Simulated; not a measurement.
# Static equation of state of random alloy of the zinc-blende InAs-InSb line, x = 0.75 (64 atoms)

The cell holds 64 atoms: 32 In, 8 As and 24 Sb. Its edges and angles: a = 13.127 Å, b = 13.111 Å, c = 13.113 Å, α = 90.1°, β = 90.1°, γ = 90.1°. It derives from InAs and InSb. The starting structure: Zinc-blende InAs-InSb: 64 atoms, 24 of 32 As sites given to Sb at random, cell and internal coordinates interpolated linearly between the end members (Vegard's rule); not relaxed, displaced by a Gaussian of 0.02 Å. Lattice constants are starting values near those of PBE.

Calculated with an electronic-structure code: Kohn-Sham DFT, PBE, PAW (set soft_2), plane waves; cutoff 420 eV, Γ point, fermi-dirac smearing of 0.05 eV. Cell and atoms were relaxed first, to V0 = 35.263 Å³ an atom at a residual P0 = -0.008 GPa. The cell was then scaled evenly, and the atoms were relaxed at each volume.

| volume (Å³/atom) | pressure (GPa) |
| --- | --- |
| 31.736 | ? |
| 33.147 | 2.736 |
| 34.205 | 1.249 |
| 36.321 | -1.065 |
| 37.378 | -1.938 |

**Question.** Fit the third-order Birch–Murnaghan equation to the rows given and extrapolate to the withheld row.

Worked fit:

Take the Eulerian strain f = ½[(V0/V)^(2/3) − 1] and the normalised pressure F = (P − P0) / [3f(1 + 2f)^(5/2)]. The third-order Birch–Murnaghan equation is then the line F = B0 + (3/2)B0(B′ − 4) f, so u = f and v = F.

```
      u = f  v = F (GPa)
  0.0210564      39.1884
  0.0102569      38.8331
-0.00975656      37.9209
 -0.0190506      37.2164
```

With n = 4: mean u = 6.2653e-4, mean v = 38.2897, Σ(u − ū)² = 0.0010051, Σ(u − ū)(v − v̄) = 0.048542. Slope b = 0.048542 / 0.0010051 = 48.295; intercept a = v̄ − b ū = 38.259.

So B0 = a = 38.3 GPa and B′ = 4 + 2b/(3a) = 4.84. At the withheld volume f = 0.03638, F = a + b f = 40.02 GPa, and P = P0 + 3f(1 + 2f)^(5/2) F.

Prediction at 31.736: 5.198 GPa. The run gave 5.167 GPa, so the fit is high by 0.031 GPa (0.60 % of the value).

B′ = 4.8 lies in the range of 3 to 6 that is common for dense crystals. Among the rows given, the largest miss of the fit is at 37.378, by 0.0064 GPa (0.090 % of the range of the table).

Limits: Static cells at zero temperature; the cell shape is held. The program notes that the SCF threshold of these relaxations is loose for the stress. Only the Γ point is sampled, in a cell whose shortest periodic width is 13 Å, which is coarse for a cell with partly filled levels.

Wall times in the study that this comes from, which may hold more runs than are used here (PBE, In4Sb3As, 64 atoms, k-mesh 1×1×1, cutoff 420 eV), all on 4 threads of Arm Neoverse N1, shared host:

| run | runs | wall time |
| --- | --- | --- |
| SCF and DOS | 1 | 88 s |
| relaxation of atoms | 5 | 1.9 to 3.2 min each |

[Logs are printed without paths, hosts, clocks, repeated set-up lines and the standing remarks that a program may print on its own settings, such as how far it seeks lower states.]

[Hosts, paths, dates, database ids (printed as entryN), source tags and the programs' standing remarks are cut or masked in the printed files.]
